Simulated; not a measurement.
Records of electronic-structure calculations.

Ca3VP: relaxing a made-up structure. Symmetry: Pm-3m, No. 221, cubic system. The conventional cell has a = 5.418 Å, b = 5.418 Å, c = 5.418 Å, α = 90.00°, β = 90.00°, γ = 90.00°. Nearest to V lie 12 Ca at 3.83 Å. Nearest to Ca lie 2 P at 2.71 Å and 8 Ca at 3.83 Å and 4 V at 3.83 Å. Nearest to P lie 6 Ca at 2.71 Å. Farther neighbours are not listed. The calculation used DFT, PBEsol, plane-wave PAW, files of the set soft_1, scalar-relativistic, ferromagnetic start, cell and ions relaxed at zero pressure; PAW set soft_1, with cutoff 420 eV, 5×5×5 k-mesh, Fermi-Dirac occupations, smearing width 0.05 eV, collinear spin, PAW set soft 1, starting moments 2 0 0 0 0 μB. The space group, relaxed is Pm-3m, the conventional cell is a = 5.418, b = 5.418, c = 5.418 Å; α = 90.0°, β = 90.0°, γ = 90.0° and the volume per atom is 31.81 Å³ (guess 28.06). The total moment is 5.49 μB in the cell of 5 atoms. It took 1 run, 7.6 s in all on 4 threads of Arm Neoverse V2, shared host (the runs of this entry). Ca3VP relaxes to Pm-3m with a = 5.418, b = 5.418 and c = 5.418 Å. The guessed volume was 12 % too small. The run is spin-polarised, with a total moment of 5.49 μB a cell (absolute 5.49).

```
V Ca P
1.0
     5.41803    0.00000    0.00000
     0.00000    5.41803    0.00000
     0.00000    0.00000    5.41803
V Ca P
1 3 1
Direct
  0.00000 0.00000 0.00000
  0.50000 0.50000 0.00000
  0.50000 0.00000 0.50000
  0.00000 0.50000 0.50000
  0.50000 0.50000 0.50000
```

[Logs are printed without paths, hosts, clocks, repeated set-up lines and the standing remarks that a program may print on its own settings, such as how far it seeks lower states.]

[Hosts, paths, dates, database ids (printed as entryN), source tags and the programs' standing remarks are cut or masked in the printed files.]
